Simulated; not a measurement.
**ScBr3 monolayer in a perpendicular field**

Wanted: the out-of-plane response of the ScBr3 monolayer. A positive field points along +c.

Method: plane-wave DFT, PBE-D3(BJ), built-in PAW (set soft_1); PAW set soft_1.

This is a report of a sequence of runs, with most program output left out.

## Step 1: The starting structure

The cell holds 8 atoms: 6 Br and 2 Sc. Its edges and angles: a = 7.152 Å, b = 7.152 Å, c = 37.562 Å, α = 90.0°, β = 90.0°, γ = 120.0°. Vacuum lies along c.

Structure file:

```cif
data_structure
_symmetry_space_group_name_H-M 'P 1'
_symmetry_Int_Tables_number 1
_cell_length_a 7.1525
_cell_length_b 7.1525
_cell_length_c 37.5615
_cell_angle_alpha 90.000
_cell_angle_beta 90.000
_cell_angle_gamma 120.000
_cell_volume 1664.14
loop_
_atom_site_label
_atom_site_type_symbol
_atom_site_fract_x
_atom_site_fract_y
_atom_site_fract_z
_atom_site_occupancy
Br1 Br 0.64000 0.00000 0.45658 1
Br2 Br 0.00000 0.64000 0.45658 1
Br3 Br 0.36000 0.36000 0.45658 1
Sc4 Sc 0.33333 0.66667 0.50000 1
Sc5 Sc 0.66667 0.33333 0.50000 1
Br6 Br 0.36000 0.00000 0.54342 1
Br7 Br 0.00000 0.36000 0.54342 1
Br8 Br 0.64000 0.64000 0.54342 1
```

## Step 2: Relaxation

The starting cell is a guess, so the in-plane lattice and the atoms are relaxed first, with the slab cut off from its images along the normal.

File input.yaml:

```yaml
crystal:
  lattice:
    - [7.1525, 0.0, 0.0]
    - [-3.57625, 6.1942467006, 0.0]
    - [0.0, 0.0, 37.5615400007]
  atoms:
    - { symbol: Br, position: [0.64, 0.0, 0.4565840485] }
    - { symbol: Br, position: [0.0, 0.64, 0.4565840485] }
    - { symbol: Br, position: [0.36, 0.36, 0.4565840485] }
    - { symbol: Sc, position: [0.3333333333, 0.6666666667, 0.5] }
    - { symbol: Sc, position: [0.6666666667, 0.3333333333, 0.5] }
    - { symbol: Br, position: [0.36, 0.0, 0.5434159515] }
    - { symbol: Br, position: [0.0, 0.36, 0.5434159515] }
    - { symbol: Br, position: [0.64, 0.64, 0.5434159515] }
  periodic: [true, true, false]
kpoints:
  mp_grid: { grid: [6, 6, 1] }
hamiltonian:
  xc: pbe
  dispersion: d3bj
  pseudopotentials: { kind: paw, paw: { folder: soft_1 } }
scf:
  occupations: { method: fermi_dirac, width: 0.05 }
  convergence: { dr2_threshold: 1.0e-09 }
relax:
  f_tol: 0.004
  max_steps: 90
  cell: {}
output:
  write_potential: true
  write_density: true
  volumetric_format: npy
```

On the command line:

```sh
> dft run input.yaml --threads 4 --pin off --max-ram 6144MiB --backend cpu --events-out ev --progress --plain --runs-dir out
```

Elapsed: 57 s, on 4 threads of Intel Xeon Platinum 8488C (Sapphire Rapids), shared host; peak memory 2.3 GiB.

Relaxation path:

| step | energy less that of the first step (eV) | largest force component (eV/Å) | volume (Å³) |
| --- | --- | --- | --- |
| 1 | 0.0000 | 0.8877 | 1664.14 |
| 2 | -0.6582 | 0.2884 | 1619.46 |
| 3 | -0.8250 | 0.0226 | 1554.83 |
| 4 | -0.9111 | 0.0533 | 1455.04 |
| 5 | -0.9193 | 0.0068 | 1443.06 |
| 6 | -0.9193 | 0.0001 | 1445.12 |
| 7* | -0.9182 | 0.0001 | 1445.12 |

Relaxation steps marked * repeat the geometry before them on a plane-wave basis chosen anew for their cell, so energy and pressure can jump there.

Forces are held to the 12 operations that the run works with; a distortion that breaks them can't arise in this run.

| cell as run | before | after | change |
| --- | --- | --- | --- |
| a (Å) | 7.152 | 6.665 | -6.8 % |
| b (Å) | 7.152 | 6.665 | -6.8 % |

The atoms that moved most (Å, along periodic axes as changes of fractional coordinates times the final cell, across vacuum about the mean position):

| atom | dx | dy | dz | length |
| --- | --- | --- | --- | --- |
| Br7 | 0.028 | -0.049 | -0.097 | 0.112 |
| Br3 | -0.028 | -0.049 | 0.097 | 0.112 |
| Br6 | -0.056 | 0.000 | -0.097 | 0.112 |
| Br2 | -0.028 | 0.049 | 0.097 | 0.112 |
| Br8 | 0.028 | 0.049 | -0.097 | 0.112 |
| Br1 | 0.056 | 0.000 | 0.097 | 0.112 |

This step gave:

| Item | Value |
| --- | --- |
| gap on the k-mesh | 3.007 eV |

The lattice constant a goes from 7.152 to 6.665 Å.

## Step 3: Single point, field 0

A sawtooth potential applies the field, turning back in the middle of the vacuum. With the dipole correction the typed value is the field outside the slab. The induced dipole is small, so the SCF threshold is tight.

The cell differs from the one that the last finished run ended in (c 37.562 → 21.067 Å).

File input.yaml:

```yaml
crystal:
  lattice:
    - [6.6652258584, 0.0, 0.0]
    - [-3.3326129292, 5.7722549154, 0.0]
    - [0.0, 0.0, 21.0671426123]
  atoms:
    - { symbol: Br, position: [0.6484045963, 0.0, 0.4272055383] }
    - { symbol: Br, position: [0.0, 0.6484045963, 0.4272055383] }
    - { symbol: Br, position: [0.3515954037, 0.3515954037, 0.4272055383] }
    - { symbol: Sc, position: [0.3333333333, 0.6666666667, 0.5] }
    - { symbol: Sc, position: [0.6666666667, 0.3333333333, 0.5] }
    - { symbol: Br, position: [0.3515954037, 0.0, 0.5727944617] }
    - { symbol: Br, position: [0.0, 0.3515954037, 0.5727944617] }
    - { symbol: Br, position: [0.6484045963, 0.6484045963, 0.5727944617] }
kpoints:
  mp_grid: { grid: [6, 6, 1] }
  band_path:
    path: [[0, 0, 0], [0.5, 0, 0], [0.33333333, 0.33333333, 0], [0, 0, 0]]
    npoints: 16
hamiltonian:
  xc: pbe
  dispersion: d3bj
  pseudopotentials: { kind: paw, paw: { folder: soft_1 } }
scf:
  occupations: { method: fermi_dirac, width: 0.02585 }
  convergence: { dr2_threshold: 1.0e-10 }
efield:
  axis: 3
  dipole_correction: true
  ramp_position: 0.97
  ramp_width: 0.06
  amplitude: 0
output:
  dos: { projected: true, e_range: [-6, 5] }
  write_potential: true
  write_density: true
  volumetric_format: npy
  elf: true
```

It took 12 s on 4 threads; peak memory 1.6 GiB.

Numbers from this step:

```
dipole along the normal            : -5.32e-7 e·Å
gap along the path                 : 3.007 eV
smallest direct gap along the path : 3.090 eV
ionisation energy, upper face      : 7.187 eV
electron affinity, upper face      : 4.180 eV
gap, the smaller of path and mesh  : 3.007 eV
```

Running mean over a fixed 2.8 Å (it still follows the layers) of the planar mean; the ramp of the sawtooth is left out. Electron's electrostatic potential energy less the Fermi level against z:

| z (Å) | electron's electrostatic potential energy less the Fermi level (eV) |
| --- | --- |
| 2.93 | 5.70 |
| 3.36 | 5.70 |
| 3.80 | 5.70 |
| 4.10 | 5.70 |
| 4.54 | 5.70 |
| 4.97 | 5.70 |
| 5.41 | 5.69 |
| 5.85 | 5.68 |
| 6.14 | 5.65 |
| 6.58 | 5.52 |
| 7.02 | 4.94 |
| 7.46 | 3.40 |
| 7.90 | 1.41 |
| 8.34 | -0.138 |
| 8.63 | -0.929 |
| 9.07 | -2.27 |
| 9.51 | -3.52 |
| 9.95 | -3.88 |
| 10.39 | -3.65 |
| 10.68 | -3.65 |
| 11.12 | -3.88 |
| 11.56 | -3.52 |
| 12.00 | -2.27 |
| 12.44 | -0.929 |
| 12.73 | -0.138 |
| 13.17 | 1.41 |
| 13.61 | 3.40 |
| 14.04 | 4.94 |
| 14.48 | 5.52 |
| 14.92 | 5.65 |
| 15.22 | 5.68 |
| 15.65 | 5.69 |
| 16.09 | 5.70 |
| 16.53 | 5.70 |
| 16.97 | 5.70 |
| 17.26 | 5.70 |
| 17.70 | 5.70 |
| 18.14 | 5.70 |

The density of states has structure finer than the step of the table below, so its rows give means over 0.25 eV, whole bins alone (the curve runs from -6 to 2.88 eV). Peaks (eV: height): -3.740: 47.0, -3.350: 39.4, -2.800: 83.3, -2.440: 30.2, -1.750: 37.3, 1.550: 35.3, 2.050: 55.7.

Table of density of states by energy, zero at the Fermi level of the run, which the smearing sets inside the gap; means over each step:

| energy (eV) | density of states (states/eV a cell) |
| --- | --- |
| -4.75 | 0 |
| -4.50 | 6.78 |
| -4.25 | 7.33 |
| -4.00 | 2.38 |
| -3.75 | 18.9 |
| -3.50 | 10.9 |
| -3.25 | 11.2 |
| -3.00 | 11.1 |
| -2.75 | 14.4 |
| -2.50 | 12.2 |
| -2.25 | 11.6 |
| -2.00 | 12.4 |
| -1.75 | 13.7 |
| -1.50 | 3.50 |
| -1.25 | 0 |
| -1.00 | 0 |
| -0.75 | 0 |
| -0.50 | 0 |
| -0.25 | 0 |
| 0.00 | 0 |
| 0.25 | 0 |
| 0.50 | 0 |
| 0.75 | 0 |
| 1.00 | 0 |
| 1.25 | 0 |
| 1.50 | 9.49 |
| 1.75 | 12.6 |
| 2.00 | 12.0 |
| 2.25 | 13.2 |
| 2.50 | 0 |

Projected DOS per atom over height of the atomic layer and energy from the Fermi level. Layers: Br3 Sc2 Br3 from below.

Ten even steps from '0' (0.0 states/eV) to '9' (5.4 states/eV), each cell a mean:
```
000
080
090
060
000
000
000
000
000
000
000
404
303
303
323
313
313
101
101
000
000
000
```
Columns: height of the atomic layer (Å) from 9 to 12.1; rows upwards: energy from the Fermi level (eV) from -5.96 to 2.86.

The electronic bands at the labelled points (eV, zero at the Fermi level of the run, which the smearing sets inside the gap):

| point | band 29 | band 30 | band 31 | band 32 | band 33 | band 34 | band 35 | band 36 |
| --- | --- | --- | --- | --- | --- | --- | --- | --- |
| Γ | -1.77 | -1.77 | -1.49 | -1.49 | 1.82 | 1.82 | 1.85 | 1.92 |
| halfway | -2.08 | -1.83 | -1.76 | -1.60 | 1.68 | 1.72 | 1.87 | 2.08 |
| M | -2.09 | -1.90 | -1.78 | -1.57 | 1.52 | 1.60 | 1.91 | 2.00 |
| halfway | -2.00 | -1.94 | -1.76 | -1.66 | 1.54 | 1.57 | 1.83 | 2.03 |
| K | -2.01 | -1.97 | -1.75 | -1.75 | 1.55 | 1.55 | 1.76 | 2.05 |
| halfway | -1.92 | -1.86 | -1.77 | -1.66 | 1.67 | 1.68 | 1.85 | 2.06 |
| Γ | -1.77 | -1.77 | -1.49 | -1.49 | 1.82 | 1.82 | 1.85 | 1.92 |

Electrostatic potential energy in the ca plane at fractional y = 0.333, with atoms of Br and Sc within 0.2 Å of it. With pseudopotentials it is smooth inside the atoms' cores, unlike the true potential.

Ten even steps from '0' (-49 eV) to '9' (3 eV), each cell a mean:
```
99999999999999999999999998600017999999999999
99999999999999999999999998741158999999999999
99999999999999999999998878877789999999999999
99999999999999999999987545788999999999999999
99999999999999999999985201478999999999999999
99999999999999999999974000268999999999999999
99999999999999999999985000378999999999999999
99999999999999999999987422589999999999999999
99999999999999999998888767889999999999999999
99999999999999999985357888999999999999999999
99999999999999999850004899999999999999999999
99999999999999999830003899999999999999999999
99999999999999999850004899999999999999999999
99999999999999999974347999999999999999999999
99999999999999999998889999999999999999999999
99999999999999999999999999976689999999999999
99999999999999999999999999730048999999999999
99999999999999999999999999500017999999999999
```
Columns run along c (16.0 Å, from fractional 0.08 to 0.84 of the cell; values clipped at the 3rd and 97th percentile), rows up along a (6.7 Å). Atoms in or near the plane, at fractional coordinates: Br at (0.43, 0.35), Sc at (0.50, 0.67), Br at (0.57, 0.00).

Valence density in the ca plane at fractional y = 0.333, with atoms of Br and Sc within 0.2 Å of it. It is the smooth field of the valence electrons, not physical close to the nuclei.

Ten steps, logarithmic in the rise over the least value, from '0' (0.0 e/Å³) to '9' (8.0 e/Å³), each cell a mean:
```
00000000000000000000000013554454200000000000
00000000000000000000111112455553100000000000
00000000000000000001111122344432100000000000
00000000000000000001112455333221000000000000
00000000000000000000114788631110000000000000
00000000000000000000125899731000000000000000
00000000000000000000125899631100000000000000
00000000000000000011223676421100000000000000
00000000000000000123333332211100000000000000
00000000000000001245554321111100000000000000
00000000000000001355555321000000000000000000
00000000000000001355145421000000000000000000
00000000000000001355455321000000000000000000
00000000000000001245554311111100000000000000
00000000000000000123433211123221000000000000
00000000000000000011211112345442100000000000
00000000000000000000000012455553200000000000
00000000000000000000000013553454210000000000
```
Columns run along c (16.0 Å, from fractional 0.08 to 0.84 of the cell), rows up along a (6.7 Å). Atoms in or near the plane, at fractional coordinates: Br at (0.43, 0.35), Sc at (0.50, 0.67), Br at (0.57, 0.00).

ELF in the ca plane at fractional y = 0.333, with atoms of Br and Sc within 0.2 Å of it. It is the smooth field of the valence electrons, not physical close to the nuclei.

Ten even steps from '0' (0.00) to '9' (0.89), each cell a mean:
```
00000000000000000000000037971289863100000000
00000000000000000000000016998899752100000000
00000000000000000000100002589998531000000000
00000000000000000000000244246764210000000000
00000000000000000000003667511210000000000000
00000000000000000000004624610000000000000000
00000000000000000000004745610000000000000000
00000000000000000134422676300000000000000000
00000000000000013578885221001000000000000000
00000000000000136899999620000000000000000000
00000000000000247997469851000000000000000000
00000000000000257994039851000000000000000000
00000000000000247996369851000000000000000000
00000000000000136899999730122221000000000000
00000000000000013678987411477765310000000000
00000000000000001235553114899998631000000000
00000000000000000000000027997799852100000000
00000000000000000000000038961189863100000000
```
Columns run along c (16.0 Å, from fractional 0.08 to 0.84 of the cell), rows up along a (6.7 Å). Atoms in or near the plane, at fractional coordinates: Br at (0.43, 0.35), Sc at (0.50, 0.67), Br at (0.57, 0.00).

The gap is 3.01 eV, with the valence edge 7.19 eV and the conduction edge 4.18 eV under the upper vacuum level.

## Step 4: Atoms held, field 0.1 V/Å

input.yaml: that of step 3 with these lines changed.

```diff
@@ -29,7 +29,6 @@
   dipole_correction: true
-  ramp_position: 0.97
-  ramp_width: 0.06
-  amplitude: 0
+  ramp_position: 0.9288
+  ramp_width: 0.1424
+  amplitude: 0.1
 output:
-  dos: { projected: true, e_range: [-6, 5] }
   write_potential: true
@@ -37,2 +36 @@
   volumetric_format: npy
-  elf: true
```

It took 12 s on 4 threads; peak memory 1.5 GiB.

The dipole is 0.0973 e·Å, and the gap 3.006 eV.

## Step 5: Atoms held, field -0.1 V/Å

input.yaml: that of step 4 with these lines changed.

```diff
@@ -31,3 +31,3 @@
   ramp_width: 0.1424
-  amplitude: 0.1
+  amplitude: -0.1
 output:
```

Elapsed: 13 s, on 4 threads; peak memory 1.5 GiB.

The dipole is -0.0973 e·Å, and the gap 3.006 eV.

## Step 6: Response, atoms held

This step: plane-wave DFT, PBE-D3(BJ), built-in PAW (set soft_1); response to a field along the normal, atoms held; PAW set soft_1.

The dipoles give the slope, and the difference of two potentials shows where the field is screened.

Numbers from this step:

```
equivalent conductor thickness p/(ε₀AE) : 4.577 Å
distance between the outer atoms        : 3.067 Å
```

The dipole of the cell by applied field:

| applied field (V/Å) | dipole of the cell (e·Å) |
| --- | --- |
| -0.1000 | -0.0973 |
| 0.0000 | -5.3e-7 |
| 0.1000 | 0.0973 |

Local field over the applied field, running mean. From the potentials at -0.1 and 0.1 V/Å; running mean over 2.5 Å. Table of local field over applied field by z:

| z (Å) | local field over applied field |
| --- | --- |
| 4.10 | 1.000 |
| 4.39 | 1.000 |
| 4.83 | 0.999 |
| 5.12 | 0.997 |
| 5.56 | 0.992 |
| 5.85 | 0.984 |
| 6.14 | 0.970 |
| 6.58 | 0.925 |
| 6.88 | 0.871 |
| 7.17 | 0.797 |
| 7.61 | 0.658 |
| 7.90 | 0.558 |
| 8.34 | 0.408 |
| 8.63 | 0.319 |
| 8.92 | 0.249 |
| 9.36 | 0.187 |
| 9.66 | 0.172 |
| 9.95 | 0.166 |
| 10.39 | 0.161 |
| 10.68 | 0.161 |
| 11.12 | 0.166 |
| 11.41 | 0.172 |
| 11.70 | 0.187 |
| 12.14 | 0.249 |
| 12.44 | 0.319 |
| 12.73 | 0.408 |
| 13.17 | 0.558 |
| 13.46 | 0.658 |
| 13.90 | 0.797 |
| 14.19 | 0.871 |
| 14.48 | 0.925 |
| 14.92 | 0.970 |
| 15.22 | 0.984 |
| 15.51 | 0.992 |
| 15.95 | 0.997 |
| 16.24 | 0.999 |
| 16.68 | 1.000 |
| 16.97 | 1.000 |

Electrons, planar mean, per unit field. Induced electron density against z:

| z (Å) | induced electron density (e/Å³ per V/Å) |
| --- | --- |
| 4.5 | 2.0e-6 |
| 5.0 | 7.5e-6 |
| 5.5 | 2.7e-5 |
| 6.0 | 9.3e-5 |
| 6.5 | 3.0e-4 |
| 7.0 | 8.7e-4 |
| 7.5 | 0.00216 |
| 8.0 | 0.00357 |
| 8.5 | 0.00223 |
| 9.0 | 8.1e-4 |
| 9.5 | -2.4e-4 |
| 10.0 | -0.00141 |
| 10.5 | -7.5e-5 |
| 11.0 | 0.00130 |
| 11.5 | 5.1e-4 |
| 12.0 | -7.3e-4 |
| 12.5 | -0.00193 |
| 13.0 | -0.00362 |
| 13.5 | -0.00239 |
| 14.0 | -9.9e-4 |
| 14.5 | -3.5e-4 |
| 15.0 | -1.1e-4 |
| 15.5 | -3.2e-5 |
| 16.0 | -9.0e-6 |
| 16.5 | -2.4e-6 |

The smaller of the gaps on the path and on the k-mesh, counted as 0 under 0.03 eV; in a wide-gap layer a fall can come from a state in the tilted vacuum. The gap stays at 3.01 eV for applied field from -0.1 to 0.1 V/Å.

By hand: between -0.1 and 0.1 V/Å the dipole changes by 0.1946 e·Å, a slope of 0.9732 e·Å²/V. A perfect conductor of thickness t has p = ε₀AEt, so t = 180.95 × 0.9732 / 38.473 = 4.58 Å (e/ε₀ = 180.95 V·Å, A in Å²).

The induced dipole is that of a conductor 4.58 Å thick.

## Step 7: What came out

```
gap without field                          : 3.01 eV
ionisation energy, upper face              : 7.19 eV
electron affinity, upper face              : 4.18 eV
equivalent conductor thickness, atoms held : 4.58 Å
```

The induced dipole equals that of a perfect conductor 4.58 Å thick, while the outer atoms lie 3.07 Å apart; an out-of-plane ε follows only once a thickness t is chosen, by 1 − 1/ε = 4.58 Å / t. The gap stays within 0.01 eV of 3.01 eV over the fields run, up to 0.1 V/Å in size. Semilocal functionals give gaps that are too small, and excitons are not included. Spin-orbit coupling is left out.

[Logs are printed without paths, hosts, clocks, repeated set-up lines and the standing remarks that a program may print on its own settings, such as how far it seeks lower states.]

[Hosts, paths, dates, database ids (printed as entryN), source tags and the programs' standing remarks are cut or masked in the printed files.]

[Maps of the electrostatic potential energy from the program leave out the sawtooth potential of an applied field or a dipole correction, so their vacuum need not be flat; planar profiles and work functions include it.]

[The density of states shown here was stored with 400 of the rows of the run's finer table, so its peaks can read low, often by over a quarter, or be missed, and its means over a window can be off by a tenth or more.]
